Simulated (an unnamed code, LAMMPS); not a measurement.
# Li+ FSI- in diethyl carbonate and trimethyl phosphate at 300 K (161 atoms): cheaper and dearer calculations compared, part 2 of 2

One fixed geometry of Li+ FSI- in diethyl carbonate and trimethyl phosphate at 300 K (161 atoms) is solved on a ladder of settings. A setting counts as converged where the r.m.s. difference of forces stays under 1 % of the r.m.s. force.

unnamed code; Kohn-Sham DFT, PBE+D4, PAW (set soft_2), plane waves.

The cell: 34 C, 35 O, 77 H, 3 P, 2 N, 4 S, 4 F and 2 Li. The network of contacts between molecules at the start is that of the classical potential that made the cell. The density was typed from a rule of thumb and may lie off the real one at this temperature. The Brillouin zone is sampled at Γ only, in a cell whose shortest periodic width is 12 Å.

So far. Step 7 (Cutoff 500 eV): Forces differ from the reference by 3.9 meV/Å r.m.s., 0.37 % of their size, within a tolerance of 1 %; the energy by -2.9 meV/atom. Step 8 (Support functions medium): Forces differ from the reference by 5.1 meV/Å r.m.s., 0.49 % of their size, within a tolerance of 1 %; the energy by -4.3 meV/atom and the pressure by -0.028 GPa. It took 3.3 min and 16 cycles; the reference's time can't be set against it, since the two runs asked for unlike analyses.

## 9. Cutoff 250 eV

A lower cutoff means fewer plane waves; the question is what that does to the forces. It goes from 420 to 250 eV.

This step: Kohn-Sham DFT, PBE+D4, PAW (set soft_2), plane waves (unnamed code).

Contents of input.yaml:

```yaml
crystal:
  lattice:
    - [12.41458, 0.0, 0.0]
    - [0.0, 12.41458, 0.0]
    - [0.0, 0.0, 12.41458]
  atoms:
    [... the 161 atom lines of step 3 ...]
kpoints:
  mp_grid: { grid: [1, 1, 1] }
hamiltonian:
  xc: pbe
  dispersion: d4
scf:
  occupations: { method: fermi_dirac, width: 0.05 }
output:
  forces: true
  stress: true
  populations: true
  dos:
    method: { smearing: { sigma: 0.08 } }
    de: 0.1
    projected: { site_lists: { C: [C], F: [F], H: [H], Li: [Li], "N": ["N"] } }
  eigenvalues: true
basis:
  ecutwfc: "250 eV"
```

The run is started by

```sh
dft run input.yaml --threads 4 --pin off --max-ram 15872MiB --backend cpu --events-out ev --progress --plain --runs-dir out
```

Elapsed: 22 s, on 4 threads of Arm Neoverse V2, shared host; peak memory 1.4 GiB; 84 s of CPU time.

The program notes that the cutoff lies under the one recommended for these potentials.

Forces differ from the reference by 332 meV/Å r.m.s., 32 % of their size, far over a tolerance of 1 %; the energy by +676 meV/atom, the pressure by +2.5 GPa and the gap by -0.073 eV. The setting is coarser than the default on purpose.

## 10. Accuracy high

The program's preset is set to high. The cutoff stays at 420 eV, so this doesn't test the plane-wave basis.

input.yaml, the sections that differ from step 9:

```yaml
output:
  forces: true
  stress: true
  populations: intrinsic
  dos:
    method: { smearing: { sigma: 0.1 } }
    de: 0.1
    projected: { site_lists: { C: [C], F: [F], H: [H], Li: [Li], "N": ["N"] } }
  eigenvalues: true
accuracy: high
# crystal, kpoints, hamiltonian, scf: as in step 9
# basis: removed
```

Run time: 40 s. Hardware: 4 threads; peak memory 2.7 GiB.

Forces differ from the reference by 0.007 meV/Å r.m.s., 7.0e-4 % of their size, well within a tolerance of 1 %.

## 11. Functional RPBE+D4

This functional strengthens the gradient correction of exchange, which tends to weaken binding against PBE. Besides, the parameters of the dispersion term change with the functional.

This step: Kohn-Sham DFT, RPBE+D4, PAW (set soft_2), plane waves (unnamed code).

input.yaml, as its differences from that of step 10:

```diff
@@ -10,3 +10,3 @@
 hamiltonian:
-  xc: pbe
+  xc: rpbe
   dispersion: d4
@@ -17,3 +17,3 @@
   stress: true
-  populations: intrinsic
+  populations: true
   dos:
@@ -23,2 +23 @@
   eigenvalues: true
-accuracy: high
```

The job ended after 35 s (4 threads; peak memory 2.7 GiB; 2.3 min of CPU time).

Forces differ from the reference by 84 meV/Å r.m.s., 8.0 % of their size; the pressure by +0.63 GPa and the gap by +0.043 eV.

## 12. The ladder side by side

Differences are against the plane-wave reference (Kohn-Sham DFT, PBE+D4, PAW (set soft_2), plane waves), whose r.m.s. force component is 1.05 eV/Å. Energies are set beside the reference only for runs with its functional, potentials and electron count. The program adds a Pulay correction for the finite basis to its stress, so pressure follows the cutoff otherwise than in a code without one. Times are for 4 threads of Arm Neoverse V2, shared host. The reference's time includes grids, which some other runs skip.

```
                                          run  Δ force, r.m.s. (meV/Å)  share of r.m.s. force (%)  Δ energy (meV/atom)  Δ pressure (GPa)  Δ gap (eV)  cycles     time  host memory (GiB)
                                    reference                        -                          -                    -                 -           -      11     44 s                2.7
                 own harder PAW set (1050 eV)                     9.14                      0.874                    -           -1.0e-4      0.0083      19  3.5 min                 10
                functional r2SCAN+D4 (500 eV)                      224                       21.4                    -             -2.14       0.608      11     76 s                5.5
charge -1 (smearing 0.025 eV, spin polarised)                     84.5                       8.08                    -                 -           -      20     59 s                4.1
                                cutoff 500 eV                      3.9                      0.373                -2.86           -0.0139      0.0015      11     39 s                3.3
                     support functions medium                     5.12                      0.490                -4.32           -0.0276      0.0011      16  3.3 min                4.4
                                cutoff 250 eV                      332                       31.7                  676              2.51     -0.0735      11     22 s                1.4
                                accuracy high                    0.007                     7.0e-4                    0                 0     -1.0e-4      13     40 s                2.7
                           functional RPBE+D4                     83.6                       7.99                    -             0.628       0.043      11     35 s                2.7
```

## 13. What the reference run shows

With the settings judged, the reference run is read for its physics.

Neighbours are counted within 1.34 Å (H-C), 1.73 Å (O-C), 1.88 Å (O-S), 2.08 Å (O-P), 2.52 Å (O-Li), 1.85 Å (C-C), 1.98 Å (F-S), 1.98 Å (S-N).

Length of the force by element and coordination:

```
element  coordination  atoms  mean length of the force (eV/Å)  spread  least   most
      C           all     34                             2.15    1.02  0.291   4.90
      C             3      5                             1.87   0.415   1.39   2.62
      C             4     29                             2.20    1.08  0.291   4.90
      F           all      4                            0.908   0.332  0.384   1.29
      H           all     77                             1.02   0.628  0.279   4.15
     Li           all      2                            0.373  0.0017  0.371  0.375
      N           all      2                             1.31   0.120   1.19   1.43
      O           all     35                             1.76    1.03  0.338   4.64
      O             1      9                             1.78   0.884  0.390   3.66
      O             2     25                             1.72    1.09  0.338   4.64
      O             3      1                             2.51       0   2.51   2.51
      P           all      3                             1.74   0.825  0.599   2.51
      S           all      4                             3.88   0.266   3.49   4.14
```

Intrinsic-atomic-orbital charges by element and coordination:

```
element  coordination  atoms  mean charge (e)  spread   least     most
      C           all     34           -0.176    0.38  -0.568    0.673
      C             3      5            0.652  0.0187   0.625    0.673
      C             4     29           -0.319   0.174  -0.568  -0.0995
      F           all      4           -0.491  0.0129  -0.513   -0.481
      H           all     77            0.183  0.0139   0.151    0.214
     Li           all      2            0.759  2.0e-4   0.759    0.759
      N           all      2            -1.02  0.0012   -1.02    -1.02
      O           all     35           -0.605   0.228  -0.960   -0.298
      O             1      9           -0.760   0.183  -0.941   -0.485
      O             2     25            -0.56   0.217  -0.960   -0.298
      O             3      1           -0.342       0  -0.342   -0.342
      P           all      3             2.07  0.0343    2.04     2.12
      S           all      4             2.34  0.0176    2.32     2.37
```

Density of states as counts of states in windows of 1 eV (from the Fermi level), total and the larger projections:

```
from (eV)  to (eV)  total   C p   H s  F p
      -10       -9   26.9   6.9   2.5  0.7
       -9       -8   31.6   7.5   2.5  1.9
       -8       -7   49.5  17.9   7.2  3.0
       -7       -6   44.1  14.8   5.4  6.8
       -6       -5   51.3  17.1   8.8  3.1
       -5       -4   57.2  15.8  11.2  1.6
       -4       -3   58.0   7.0   6.0  1.0
       -3       -2   15.5   1.4   1.1  0.0
       -2        2    0.0   0.0   0.0  0.0
        2        3   10.1   2.6   0.7  0.5
        3        4   26.2   4.9   3.4  0.4
        4        5   33.4   4.5   7.3  0.2
```

The curve was stored every 0.10 eV, coarse against its broadening of 0.08 eV, so these counts are rough.

Between -26 and -10 eV lie 160 more states.

Not all projections were asked for or kept, so they needn't add up to the total.

The levels nearest the highest filled one (over half full), pooled over k-points and spins:

```
level less the highest filled one (eV)  occupation
                                -0.382           2
                                -0.290           2
                                -0.240           2
                                -0.200           2
                               -0.0673           2
                                     0           2
                                  5.12           0
                                  5.28           0
                                  5.37           0
                                  5.43           0
                                  5.48           0
                                  5.56           0
```

Electrostatic potential energy in the bc plane at fractional x = 0.299, with atoms of C and H and O and F and S and Li within 0.2 Å of it. With pseudopotentials it is smooth inside the atoms' cores, unlike the true potential.

Values in eV, 13 rows by 16 columns, each cell a mean:
```
-11 -10   5   5   1 -11  -4   1   5   5   2 -26 -17   5   5   4
 -3  -5   4   5   2  -2   1   4   5   5   5 -12  -7   5   4   4
  3 -10   2   5   5   4   0   1   5   5   5   5   5   4   3   4
  5   4   5   5   5   5   5   4   5   4  -3   1   4   5   5   5
  3   5   5   5   5   6   6   5   4   0 -33 -23  -8   4   4   2
 -7  -1  -9  -1  -6 -16   4   5   1 -12 -23  -2   3   4  -1 -24
 -1 -15 -35 -14 -16 -24   3   5   4  -5 -19   3   5   5   2  -8
  5   5   3   1   2   4   5   5   4   3   0   4   5   4   3   4
  2   4   5   4   4   4  -1  -6 -11   2   5   5  -6 -15   0   2
-29  -9   1   3   3   4   1 -19 -34  -1   5   5 -13 -25  -1 -17
-34 -35 -30   3   2 -17  -8 -15 -30   1   5   6   5   4   1 -25
 -2  -1  -2   5   3 -19 -37 -31 -10   4   5   5   5   5  -6 -31
  4   4   5   5   5   2 -10 -11   4   4   1   0   2   5   4   3
```
Columns run along b (12.4 Å; values clipped at the 3rd and 97th percentile), rows up along c (12.4 Å). Atoms in or near the plane, at fractional coordinates: C at (0.67, 0.64), H at (0.64, 0.47), H at (0.05, 0.95), C at (0.42, 0.11), C at (0.51, 0.28), O at (0.74, 0.92), F at (0.81, 0.29), S at (0.01, 0.22), O at (0.12, 0.18), O at (0.13, 0.51), F at (0.32, 0.52), Li at (0.97, 0.55).

Valence density in the bc plane at fractional x = 0.299, with atoms of C and H and O and F and S and Li within 0.2 Å of it. It is the smooth field of the valence electrons, not physical close to the nuclei.

Values in units of 1e0 e/Å³, 13 rows by 16 columns, each cell a mean:
```
0.7 0.7 0.1 0.0 0.3 1.0 0.6 0.4 0.1 0.0 0.3 3.0 2.2 0.1 0.0 0.1
0.5 0.7 0.1 0.0 0.2 0.5 0.2 0.1 0.0 0.0 0.2 1.9 1.3 0.1 0.1 0.1
0.2 0.6 0.1 0.0 0.0 0.1 0.3 0.2 0.0 0.0 0.0 0.1 0.0 0.0 0.1 0.1
0.0 0.0 0.0 0.0 0.0 0.0 0.1 0.0 0.0 0.1 0.6 0.4 0.1 0.0 0.0 0.0
0.0 0.0 0.0 0.0 0.0 0.0 0.0 0.0 0.0 0.3 1.6 1.3 0.6 0.0 0.0 0.1
0.5 0.6 1.3 0.3 1.0 2.8 0.2 0.0 0.2 0.8 1.4 0.5 0.1 0.0 0.1 3.2
0.2 2.0 4.2 0.9 1.6 4.2 0.3 0.0 0.1 0.6 1.2 0.1 0.0 0.1 0.1 0.6
0.0 0.1 0.3 0.2 0.1 0.1 0.0 0.0 0.0 0.1 0.2 0.0 0.0 0.1 0.2 0.1
0.1 0.0 0.0 0.0 0.0 0.0 0.3 0.6 0.6 0.2 0.0 0.0 1.2 2.0 0.2 0.1
0.7 0.6 0.4 0.1 0.0 0.1 0.3 1.1 1.4 0.3 0.0 0.1 2.4 3.9 0.3 0.6
0.9 3.3 3.8 0.2 0.3 2.0 0.9 1.3 3.1 0.4 0.0 0.0 0.1 0.1 0.2 1.0
0.5 0.6 0.7 0.1 0.4 2.1 1.9 1.5 1.2 0.2 0.1 0.1 0.1 0.0 1.1 3.7
0.1 0.0 0.0 0.0 0.1 0.2 0.9 1.2 0.1 0.1 0.2 0.3 0.2 0.0 0.1 0.3
```
Columns run along b (12.4 Å), rows up along c (12.4 Å). Atoms in or near the plane, at fractional coordinates: C at (0.67, 0.64), H at (0.64, 0.47), H at (0.05, 0.95), C at (0.42, 0.11), C at (0.51, 0.28), O at (0.74, 0.92), F at (0.81, 0.29), S at (0.01, 0.22), O at (0.12, 0.18), O at (0.13, 0.51), F at (0.32, 0.52), Li at (0.97, 0.55).

Mean intrinsic-atomic-orbital charges: C -0.18, F -0.49, H +0.18, Li +0.76, N -1.02, O -0.61 e.

## 14. Structure statistics

These statistics describe the geometry on which the runs were made.

Density 1.20 g/cm³, 11.88 Å³ an atom.

Pair distribution functions g(r), in bins of 0.2 Å:

```
r (Å)  total   H-H   H-O   H-C   H-F   H-S   H-P
 1.00   2.00  0.00  0.00  9.90  0.00  0.00  0.00
 1.20   1.95  0.00  0.00  8.70  0.00  0.00  0.00
 1.40   1.21  0.00  0.00  0.00  0.00  0.00  0.00
 1.60   0.78  0.76  0.00  0.00  0.00  0.00  0.00
 1.80   1.10  4.54  0.00  0.00  0.00  0.00  0.00
 2.00   0.72  0.14  2.28  0.83  0.00  0.00  0.00
 2.20   1.01  0.52  1.09  2.33  0.00  0.00  0.00
 2.40   0.95  1.33  0.72  0.31  0.82  0.00  0.00
 2.60   1.08  1.07  1.43  0.26  1.81  0.00  3.35
 2.80   0.68  0.69  0.92  0.56  1.25  0.00  2.91
 3.00   0.80  1.08  1.00  0.64  1.06  0.00  0.74
 3.20   0.76  0.83  0.79  0.82  0.95  0.48  0.33
 3.40   0.74  0.47  0.78  0.79  0.20  0.63  2.78
 3.60   0.84  0.84  0.91  0.93  1.31  1.12  1.04
 3.80   0.96  0.89  0.93  0.97  0.86  0.86  1.58
 4.00   1.12  0.96  1.39  1.16  1.25  1.08  0.64
 4.20   1.04  1.08  1.09  0.88  1.42  1.38  0.95
 4.40   1.08  0.91  1.23  1.11  1.14  1.54  0.34
 4.60   1.11  1.17  1.20  1.12  1.28  1.74  0.63
 4.80   1.10  1.09  0.99  1.22  1.08  0.75  1.13
 5.00   1.06  0.99  1.02  1.05  0.80  1.00  1.19
 5.20   1.04  0.93  0.99  1.14  0.92  1.46  1.70
 5.40   1.04  0.98  1.04  1.09  0.59  1.27  1.01
 5.60   1.04  1.06  0.88  0.91  1.17  1.19  0.63
 5.80   0.97  0.96  1.01  0.86  0.59  1.10  0.88
 6.00   1.03  0.99  1.01  1.06  0.83  1.23  1.46
```

Bonds by pair of elements; cutoffs follow the first minimum of g(r), held within bounds set by covalent radii, and pairs that aren't listed don't count as bonded:

```
pair A-B  cutoff (Å)  bonds  mean length (Å)  spread (Å)  shortest (Å)  B about A  A about B
     H-C        1.34     77             1.10        0.03             1          1       2.27
     O-C        1.73     34             1.37       0.074          1.20      0.971          1
     O-S        1.88      8             1.45       0.011          1.44      0.229          2
     O-P        2.08     12             1.59       0.058          1.48      0.343          4
    O-Li        2.52      8             1.97       0.126          1.85      0.229          4
     C-C        1.85     10             1.51       0.046          1.43      0.588      0.588
     F-S        1.98      4             1.62        0.03          1.59          1          1
     S-N        1.98      4             1.56       0.008          1.55          1          2
```

How many atoms have how many bonded neighbours:

```
element  mean   1   2  3   4
      C  3.85   0   0  5  29
      F     1   4   0  0   0
      H     1  77   0  0   0
     Li     4   0   0  0   2
      N     2   0   2  0   0
      O  1.77   9  25  1   0
      P     4   0   0  0   3
      S     4   0   0  0   4
```

By these cutoffs 85 % of C atoms have 4, all F atoms have 1, all H atoms have 1 and all Li atoms have 4 bonded neighbours.

Local excerpt of 12 atoms (numbers count through the whole input) about N151, one of the 2 N atoms; x, y, z are measured from there.

```
atom      x      y      z  distance (Å)  bonds  intrinsic-atomic-orbital charge (e)     Fx     Fy  Fz (eV/Å)
N151   0.00   0.00   0.00          0.00      2                                -1.02  -0.05  -1.07       0.52
S152  -1.11  -0.06  -1.08          1.55      4                                 2.33  -2.93  -0.58      -1.81
S156   0.61   1.42   0.15          1.56      4                                 2.32   1.67   3.08       2.22
F159  -0.66   2.23   0.80          2.46      1                                -0.51   0.26   0.26       0.09
O154  -2.03  -1.18  -0.92          2.52      2                                -0.87   0.72  -0.12       0.46
O158   0.86   2.10  -1.10          2.53      1                                -0.86   0.28  -0.11       0.24
O157   1.56   1.57   1.26          2.54      1                                -0.86  -0.64  -1.01      -1.56
F155  -2.14   1.20  -0.72          2.56      1                                -0.48   0.68  -0.84      -0.71
O153  -0.71   0.16  -2.46          2.57      2                                -0.89   0.13   0.29       0.87
 O94  -0.05  -3.36  -0.12          3.36      2                                -0.96   0.05  -0.08       0.47
 H90   0.55  -1.66   2.96          3.43      1                                 0.18   0.24   0.98       1.24
 O97   2.32  -2.45  -0.74          3.46      2                                -0.63  -0.69  -0.17       1.18
```

The column of bonds counts only the pairs H-C within 1.34 Å, O-C within 1.73 Å, O-S within 1.88 Å, O-P within 2.08 Å, O-Li within 2.52 Å, C-C within 1.85 Å, F-S within 1.98 Å, S-N within 1.98 Å; other neighbours, such as metal atoms beside each other in a compound, aren't counted, and periodic images can show an atom twice.

## 15. Summary of results

```yaml
free_energy_per_atom: -247.8434 eV/atom
pressure: 1.085 GPa
r_m_s_force_component: 1.046 eV/Å
spacing_of_highest_filled_and_lowest_empty_level: 5.123 eV
wall_time_of_the_9_dft_runs: 12 min
```

In words: Tightening the reference moves its forces by 0.37 % with a cutoff of 500 eV and 7.0e-4 % with the preset high at the same cutoff, within the tolerance. No finished run tests a denser k-mesh on its own, so convergence there is open. Of the other numerical variants, support functions medium (0.49 %) stays within 1 % of the reference; cutoff 250 eV (32 %) lies over 1 %. Among the changes of functional, dispersion, potentials or spin set against this reference, functional r2SCAN+D4 (500 eV) moves the forces most, by 224 meV/Å r.m.s. (21 %). At 161 atoms the run with support functions medium takes roughly 4.5 times the time of plane waves (whose run also made extra analyses, so the like-for-like ratio is larger), in 16 SCF cycles against 11. In energy the support functions at preset levels lie below plane waves at 420 eV. Their grid holds more waves than that cutoff, so part of the difference is likely the reference's own basis error.

The highest filled and lowest empty levels differ by 5.12 eV (at Γ alone); a semilocal functional tends to put such gaps too low. In a disordered cell it changes from sample to sample and from frame to frame. By these cutoffs 85 % of C atoms have 4, all F atoms have 1, all H atoms have 1 and all Li atoms have 4 bonded neighbours.

What to keep in mind: In the spin-polarised runs the search for a state of lower energy was switched off. The force components of 1.0 eV/Å r.m.s. come partly from thermal motion and partly from the difference between the classical potential and DFT, above all in bond lengths inside molecules. The pressure of a single frame lacks the kinetic term. Charged cells carry a uniform neutralising background, with no correction for images.

[Logs are printed without paths, hosts, clocks, repeated set-up lines and the standing remarks that a program may print on its own settings, such as how far it seeks lower states.]

[Hosts, paths, dates, database ids (printed as entryN), source tags and the programs' standing remarks are cut or masked in the printed files.]
